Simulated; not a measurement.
Computed results, one entry a study.

## GaHSO: relaxing a made-up structure

The structure is orthorhombic, space group Pmn2_1 (No. 31). The conventional cell has a = 3.202 Å, b = 5.961 Å, c = 5.722 Å, α = 90.00°, β = 90.00°, γ = 90.00°. Nearest to Ga lie 2 O at 2.00 Å and 3 S at 2.30 to 2.37 Å. S has 1 H at 2.22 Å and 3 Ga at 2.30 to 2.37 Å nearest. Nearest to O lie 1 H at 0.99 Å and 2 Ga at 2.00 Å. Nearest to H lie 1 O at 0.99 Å. Farther neighbours and most contacts between anions are not listed.

```xyz
8
Lattice="3.2020 0.0000 0.0000 0.0000 5.9612 0.0000 0.0000 0.0000 5.7223" Properties=species:S:1:pos:R:3 pbc="T T T"
Ga    1.6010    2.1848    2.5569
Ga    0.0000    3.7763    5.4181
S     1.6010    2.1211    0.2545
S     0.0000    3.8400    3.1157
O     1.6010   -1.0537    5.8064
O     0.0000    7.0148    2.9453
H     1.6010   -0.0723    5.6535
H     0.0000    6.0335    2.7924
```

```yaml
method: DFT, PBEsol, plane-wave PAW, files of the set soft_1, scalar-relativistic, no spin, cell and ions relaxed at zero pressure; PAW set soft_1
program: unnamed code
settings: cutoff 420 eV, 8×6×5 k-mesh, Fermi-Dirac occupations, smearing width 0.05 eV, PAW set soft 1
cost: 1 run, 1.9 min in all on 4 threads of Arm Neoverse V2, shared host (the runs of this entry)
space_group_relaxed: Pmn2_1
conventional_cell: a = 3.202, b = 5.961, c = 5.722 Å; α = 90.0°, β = 90.0°, γ = 90.0°
volume_per_atom: 13.65 Å³ (guess 11.44)
```

GaHSO relaxes to Pmn2_1 with a = 3.202, b = 5.961 and c = 5.722 Å. The guessed volume was 16 % too small.

[Logs are printed without paths, hosts, clocks, repeated set-up lines and the standing remarks that a program may print on its own settings, such as how far it seeks lower states.]

[Hosts, paths, dates, database ids (printed as entryN), source tags and the programs' standing remarks are cut or masked in the printed files.]
